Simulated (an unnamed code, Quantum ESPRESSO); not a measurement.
**Quantum ESPRESSO and the unnamed code on the carriers of KMgBr3 (invented, perovskite type)**

Aim: do two plane-wave programs agree on the gap, masses and deformation potentials of KMgBr3 (invented, perovskite type)?

Main program and level: Quantum ESPRESSO 7.5 and the unnamed code; DFT PBE, scalar-relativistic, plane waves, GBRV ultrasoft pseudopotentials, in the first sound run; inputs show where later runs differ.

**1. Starting point**

Symmetry: Pm-3m, No. 221, cubic system. Conventional cell: a = 5.354 Å, b = 5.354 Å, c = 5.354 Å, α = 90.00°, β = 90.00°, γ = 90.00°. K has 12 Br at 3.79 Å nearest. Nearest to Mg lie 6 Br at 2.68 Å. Nearest to Br lie 2 Mg at 2.68 Å and 4 K at 3.79 Å. Farther neighbours and most contacts between anions are not listed.

As a file:

```cif
data_structure
_symmetry_space_group_name_H-M 'P 1'
_symmetry_Int_Tables_number 1
_cell_length_a 5.3543
_cell_length_b 5.3543
_cell_length_c 5.3543
_cell_angle_alpha 90.000
_cell_angle_beta 90.000
_cell_angle_gamma 90.000
_cell_volume 153.50
loop_
_atom_site_label
_atom_site_type_symbol
_atom_site_fract_x
_atom_site_fract_y
_atom_site_fract_z
_atom_site_occupancy
K1 K 0.00000 0.00000 0.00000 1
Mg2 Mg 0.50000 0.50000 0.50000 1
Br3 Br 0.50000 0.50000 0.00000 1
Br4 Br 0.50000 0.00000 0.50000 1
Br5 Br 0.00000 0.50000 0.50000 1
```

**2. Ground state, Quantum ESPRESSO**

The self-consistent density of the unstrained cell, on which its band runs build.

File scf.in:

```
&CONTROL
  calculation = 'scf'
  prefix      = 'x'
  outdir      = './tmp'
  pseudo_dir  = './pseudo'
  tprnfor     = .true.
  tstress     = .true.
/
&SYSTEM
  ibrav       = 0
  nat         = 5
  ntyp        = 3
  ecutwfc     = 45.0
  ecutrho     = 270.0
  occupations = 'fixed'
  nbnd        = 22
/
&ELECTRONS
  conv_thr         = 1.0d-12
  mixing_beta      = 0.7
  electron_maxstep = 100
/
ATOMIC_SPECIES
 K      39.0983  K.upf
 Mg     24.3050  Mg.upf
 Br     79.9040  Br.upf
CELL_PARAMETERS angstrom
     5.354254915    0.000000000    0.000000000
     0.000000000    5.354254915    0.000000000
     0.000000000    0.000000000    5.354254915
ATOMIC_POSITIONS crystal
 K      0.000000000   0.000000000   0.000000000
 Mg     0.500000000   0.500000000   0.500000000
 Br     0.500000000   0.500000000   0.000000000
 Br     0.500000000   0.000000000   0.500000000
 Br     0.000000000   0.500000000   0.500000000
K_POINTS automatic
 4 4 4 0 0 0
```

On the command line:

```
OMP_NUM_THREADS=1 mpirun -n 4 pw.x -nk 4 -in scf.in > scf.out
```

What it wrote:

```text
Program PWSCF v.7.5

     This program is part of the open-source Quantum ESPRESSO suite
     for quantum simulation of materials; please cite
         "P. Giannozzi et al., J. Phys.:Condens. Matter 21 395502 (2009);
         "P. Giannozzi et al., J. Phys.:Condens. Matter 29 465901 (2017);
         "P. Giannozzi et al., J. Chem. Phys. 152 154105 (2020);
     in publications or presentations arising from this work. More details at

     Message from routine setup:
     using ibrav=0 with symmetry is DISCOURAGED, use correct ibrav instead

     G-vector sticks info
     --------------------
     sticks:   dense  smooth     PW     G-vecs:    dense   smooth      PW
     Sum        2209    1473    429                77605    42211    6667

     Using Slab Decomposition

     bravais-lattice index     =            0
     lattice parameter (alat)  =      10.1181  a.u.
     unit-cell volume          =    1035.8425 (a.u.)^3
     number of atoms/cell      =            5
     number of atomic types    =            3
     number of electrons       =        40.00
     number of Kohn-Sham states=           22
     kinetic-energy cutoff     =      45.0000  Ry
     charge density cutoff     =     270.0000  Ry
     scf convergence threshold =      1.0E-12
     mixing beta               =       0.7000
     number of iterations used =            8  plain     mixing
     Exchange-correlation=  SLA  PW   PBX  PBC
                           (   1   4   3   4   0   0   0)

     celldm(1)=  10.118075  celldm(2)=   0.000000  celldm(3)=   0.000000
     celldm(4)=   0.000000  celldm(5)=   0.000000  celldm(6)=   0.000000

     crystal axes: (cart. coord. in units of alat)
               a(1) = (   1.000000   0.000000   0.000000 )
               a(2) = (   0.000000   1.000000   0.000000 )
               a(3) = (   0.000000   0.000000   1.000000 )

     reciprocal axes: (cart. coord. in units 2 pi/alat)
               b(1) = (  1.000000  0.000000  0.000000 )
               b(2) = (  0.000000  1.000000  0.000000 )
               b(3) = (  0.000000  0.000000  1.000000 )

     PseudoPot. # 1 for K  read from file:
     ./pseudo/K.upf
     Pseudo is Ultrasoft + core correction, Zval =  9.0
     Using radial grid of  841 points,  6 beta functions with:
                l(1) =   0
                l(2) =   0
                l(3) =   1
                l(4) =   1
                l(5) =   2
                l(6) =   2
     Q(r) pseudized with  6 coefficients,  rinner =    1.500   1.500   1.500
                                                       1.500   1.500

     PseudoPot. # 2 for Mg read from file:
     ./pseudo/Mg.upf
     Pseudo is Ultrasoft, Zval = 10.0
     Using radial grid of  821 points,  7 beta functions with:
                l(1) =   0
                l(2) =   0
                l(3) =   0
                l(4) =   1
                l(5) =   1
                l(6) =   2
                l(7) =   2
     Q(r) pseudized with  8 coefficients,  rinner =    1.200   1.200   1.200
                                                       1.200   1.200

     PseudoPot. # 3 for Br read from file:
     ./pseudo/Br.upf
     Pseudo is Ultrasoft + core correction, Zval =  7.0
     Using radial grid of  879 points,  6 beta functions with:
                l(1) =   0
                l(2) =   0
                l(3) =   1
                l(4) =   1
                l(5) =   2
                l(6) =   2
     Q(r) pseudized with  8 coefficients,  rinner =    1.100   1.100   1.100
                                                       1.100   1.100

     atomic species   valence    mass     pseudopotential
     K                 9.00    39.09830     K ( 1.00)
     Mg               10.00    24.30500     Mg( 1.00)
     Br                7.00    79.90400     Br( 1.00)

     48 Sym. Ops., with inversion, found

   Cartesian axes

     site n.     atom                  positions (alat units)
         1        K      tau(   1) = (   0.0000000   0.0000000   0.0000000  )
         2        Mg     tau(   2) = (   0.5000000   0.5000000   0.5000000  )
         3        Br     tau(   3) = (   0.5000000   0.5000000   0.0000000  )
         4        Br     tau(   4) = (   0.5000000   0.0000000   0.5000000  )
         5        Br     tau(   5) = (   0.0000000   0.5000000   0.5000000  )

     number of k points=    10
                       cart. coord. in units 2pi/alat
        k(    1) = (   0.0000000   0.0000000   0.0000000), wk =   0.0312500
        k(    2) = (   0.0000000   0.0000000   0.2500000), wk =   0.1875000
        k(    3) = (   0.0000000   0.0000000  -0.5000000), wk =   0.0937500
        k(    4) = (   0.0000000   0.2500000   0.2500000), wk =   0.3750000
        k(    5) = (   0.0000000   0.2500000  -0.5000000), wk =   0.3750000
        k(    6) = (   0.0000000  -0.5000000  -0.5000000), wk =   0.0937500
        k(    7) = (   0.2500000   0.2500000   0.2500000), wk =   0.2500000
        k(    8) = (   0.2500000   0.2500000  -0.5000000), wk =   0.3750000
        k(    9) = (   0.2500000  -0.5000000  -0.5000000), wk =   0.1875000
        k(   10) = (  -0.5000000  -0.5000000  -0.5000000), wk =   0.0312500

     Dense  grid:    77605 G-vectors     FFT dimensions: (  54,  54,  54)

     Smooth grid:    42211 G-vectors     FFT dimensions: (  45,  45,  45)

     Initial potential from superposition of free atoms

     starting charge      39.1963, renormalised to      40.0000
     Starting wfcs are   25 randomized atomic wfcs

     per-process dynamical memory:    60.9 Mb

     Self-consistent Calculation

     iteration #  1     ecut=    45.00 Ry     beta= 0.70
     Davidson diagonalization with overlap
     ethr =  1.00E-02,  avg # of iterations =  2.8

     Threshold (ethr) on eigenvalues was too large:
     Diagonalizing with lowered threshold

     Davidson diagonalization with overlap
     ethr =  5.81E-04,  avg # of iterations =  2.2

     total energy              =    -323.36336033 Ry
     estimated scf accuracy    <       0.21795818 Ry

     iteration #  2     ecut=    45.00 Ry     beta= 0.70
     Davidson diagonalization with overlap
     ethr =  5.45E-04,  avg # of iterations =  3.6

     total energy              =    -323.42249008 Ry
     estimated scf accuracy    <       0.01757190 Ry

     iteration #  3     ecut=    45.00 Ry     beta= 0.70
     Davidson diagonalization with overlap
     ethr =  4.39E-05,  avg # of iterations =  5.3

     total energy              =    -323.42673579 Ry
     estimated scf accuracy    <       0.00070513 Ry

     iteration #  4     ecut=    45.00 Ry     beta= 0.70
     Davidson diagonalization with overlap
     ethr =  1.76E-06,  avg # of iterations =  5.6

     total energy              =    -323.42695566 Ry
     estimated scf accuracy    <       0.00002397 Ry

     iteration #  5     ecut=    45.00 Ry     beta= 0.70
     Davidson diagonalization with overlap
     ethr =  5.99E-08,  avg # of iterations =  4.7

     total energy              =    -323.42696893 Ry
     estimated scf accuracy    <       0.00000032 Ry

     iteration #  6     ecut=    45.00 Ry     beta= 0.70
     Davidson diagonalization with overlap
     ethr =  8.08E-10,  avg # of iterations =  5.6

     total energy              =    -323.42696948 Ry
     estimated scf accuracy    <       0.00000005 Ry

     iteration #  7     ecut=    45.00 Ry     beta= 0.70
     Davidson diagonalization with overlap
     ethr =  1.32E-10,  avg # of iterations =  2.9

     total energy              =    -323.42696950 Ry
     estimated scf accuracy    <          8.3E-10 Ry

     iteration #  8     ecut=    45.00 Ry     beta= 0.70
     Davidson diagonalization with overlap
     ethr =  2.08E-12,  avg # of iterations =  7.9

     total energy              =    -323.42696950 Ry
     estimated scf accuracy    <          1.0E-10 Ry

     iteration #  9     ecut=    45.00 Ry     beta= 0.70
     Davidson diagonalization with overlap
     ethr =  2.49E-13,  avg # of iterations =  3.7

     total energy              =    -323.42696950 Ry
     estimated scf accuracy    <          4.0E-11 Ry

     iteration # 10     ecut=    45.00 Ry     beta= 0.70
     Davidson diagonalization with overlap
     ethr =  1.01E-13,  avg # of iterations =  2.2

     End of self-consistent calculation

          k = 0.0000 0.0000 0.0000 (  5257 PWs)   bands (ev):

   -72.7228 -39.4850 -39.4850 -39.4850 -26.4681 -11.3460 -10.6397 -10.6397
    -9.9305  -9.9305  -9.9305  -0.6190  -0.6190  -0.6190   1.5927   1.5927
     1.5927   1.8869   1.8869   1.8869   5.0241   6.6680

          k = 0.0000 0.0000 0.2500 (  5270 PWs)   bands (ev):

   -72.7228 -39.4850 -39.4850 -39.4850 -26.4680 -11.2716 -10.7373 -10.6369
    -9.9296  -9.9296  -9.9102  -0.5294  -0.5093  -0.5093   1.2607   1.4226
     1.4226   1.4753   1.7901   1.7901   5.9839   7.3518

          k = 0.0000 0.0000-0.5000 (  5294 PWs)   bands (ev):

   -72.7228 -39.4851 -39.4850 -39.4850 -26.4679 -11.1589 -10.8698 -10.6340
    -9.9287  -9.9287  -9.8936  -0.3735  -0.3735  -0.3529   0.6782   1.1855
     1.1855   1.3658   1.7459   1.7459   7.2270   8.6463

          k = 0.0000 0.2500 0.2500 (  5287 PWs)   bands (ev):

   -72.7228 -39.4851 -39.4851 -39.4850 -26.4679 -11.1977 -10.7674 -10.6884
    -9.9287  -9.9171  -9.9119  -0.9783  -0.3882   0.1078   0.6396   1.2944
     1.3611   1.5781   1.5969   1.9521   6.6185   7.9071

          k = 0.0000 0.2500-0.5000 (  5280 PWs)   bands (ev):

   -72.7228 -39.4851 -39.4851 -39.4850 -26.4678 -11.0782 -10.8771 -10.7042
    -9.9278  -9.9185  -9.9015  -1.1255  -0.2334   0.2817   0.5303   1.0625
     1.1709   1.4718   1.5706   1.9927   7.7427   9.0104

          k = 0.0000-0.5000-0.5000 (  5280 PWs)   bands (ev):

   -72.7228 -39.4851 -39.4851 -39.4850 -26.4677 -10.8885 -10.8843 -10.8843
    -9.9269  -9.9085  -9.9085  -1.4169  -0.0426   0.0179   1.0886   1.0886
     1.1564   1.1564   1.2694   2.3404   9.1294   9.3320

          k = 0.2500 0.2500 0.2500 (  5286 PWs)   bands (ev):

   -72.7228 -39.4851 -39.4851 -39.4850 -26.4678 -11.1299 -10.7573 -10.7573
    -9.9253  -9.9253  -9.9098  -1.4183   0.1939   0.1939   0.5386   0.8704
     0.8704   1.9477   1.9493   1.9493   6.9695   8.1863

          k = 0.2500 0.2500-0.5000 (  5286 PWs)   bands (ev):

   -72.7228 -39.4851 -39.4851 -39.4851 -26.4677 -11.0143 -10.8732 -10.7469
    -9.9337  -9.9177  -9.9127  -1.6525   0.2661   0.4097   0.4678   0.5068
     1.1035   1.8477   1.9456   2.0724   7.8607   8.6036

          k = 0.2500-0.5000-0.5000 (  5292 PWs)   bands (ev):

   -72.7229 -39.4851 -39.4851 -39.4850 -26.4676 -10.8712 -10.8693 -10.8693
    -9.9328  -9.9234  -9.9234  -1.9590   0.0846   0.4192   0.4192   0.7050
     1.2761   1.9533   1.9533   2.3499   8.2641   8.6509

          k =-0.5000-0.5000-0.5000 (  5232 PWs)   bands (ev):

   -72.7228 -39.4851 -39.4851 -39.4851 -26.4675 -10.8537 -10.8537 -10.8537
    -9.9387  -9.9387  -9.9387  -2.3009   0.1537   0.1537   0.1537   1.2828
     1.2828   2.3594   2.3594   2.3594   7.7029   8.0115

     highest occupied, lowest unoccupied level (ev):     2.3594    5.0241

!    total energy              =    -323.42696950 Ry
     estimated scf accuracy    <          7.0E-13 Ry

     The total energy is the sum of the following terms:
     one-electron contribution =    -156.64735217 Ry
     hartree contribution      =      86.67285825 Ry
     xc contribution           =    -104.53798078 Ry
     ewald contribution        =    -148.91449480 Ry

     convergence has been achieved in  10 iterations

     Forces acting on atoms (cartesian axes, Ry/au):

     atom    1 type  1   force =     0.00000000    0.00000000    0.00000000
     atom    2 type  2   force =     0.00000000    0.00000000    0.00000000
     atom    3 type  3   force =     0.00000000    0.00000000    0.00000000
     atom    4 type  3   force =     0.00000000    0.00000000    0.00000000
     atom    5 type  3   force =     0.00000000    0.00000000    0.00000000

     Total force =     0.000000     Total SCF correction =     0.000000

     Computing stress (Cartesian axis) and pressure

          total   stress  (Ry/bohr**3)                   (kbar)     P=       -0.02
  -0.00000012   0.00000000   0.00000000           -0.02        0.00        0.00
   0.00000000  -0.00000012   0.00000000            0.00       -0.02        0.00
   0.00000000   0.00000000  -0.00000012            0.00        0.00       -0.02

     Writing all to output data dir ./tmp/x.save/ :
     XML data file, charge density, pseudopotentials, collected wavefunctions

   JOB DONE.
```

Wall time 25 s (4 MPI ranks of Intel Xeon Platinum 8488C (Sapphire Rapids), shared host); peak memory 0.16 GiB; 98 s of CPU time.

A gap read on the k-mesh alone can miss the band edges.

Numbers from this step:

```
free energy                  : -4400.4481 eV
energy per atom              : -880.0896 eV
volume per atom              : 30.70 Å³
pressure                     : -0.002 GPa
gap on the ground-state mesh : 2.665 eV
```

At this level the gap is 2.66 eV on the k-mesh of the self-consistent run, which can miss the band edges.

[end of part 1 of 6]

[Launcher and loader lines and one remark on files are left out of these logs.]

[Logs are printed without paths, hosts, clocks, repeated set-up lines and the standing remarks that a program may print on its own settings, such as how far it seeks lower states.]

[Hosts, paths, dates, database ids (printed as entryN), source tags and the programs' standing remarks are cut or masked in the printed files.]
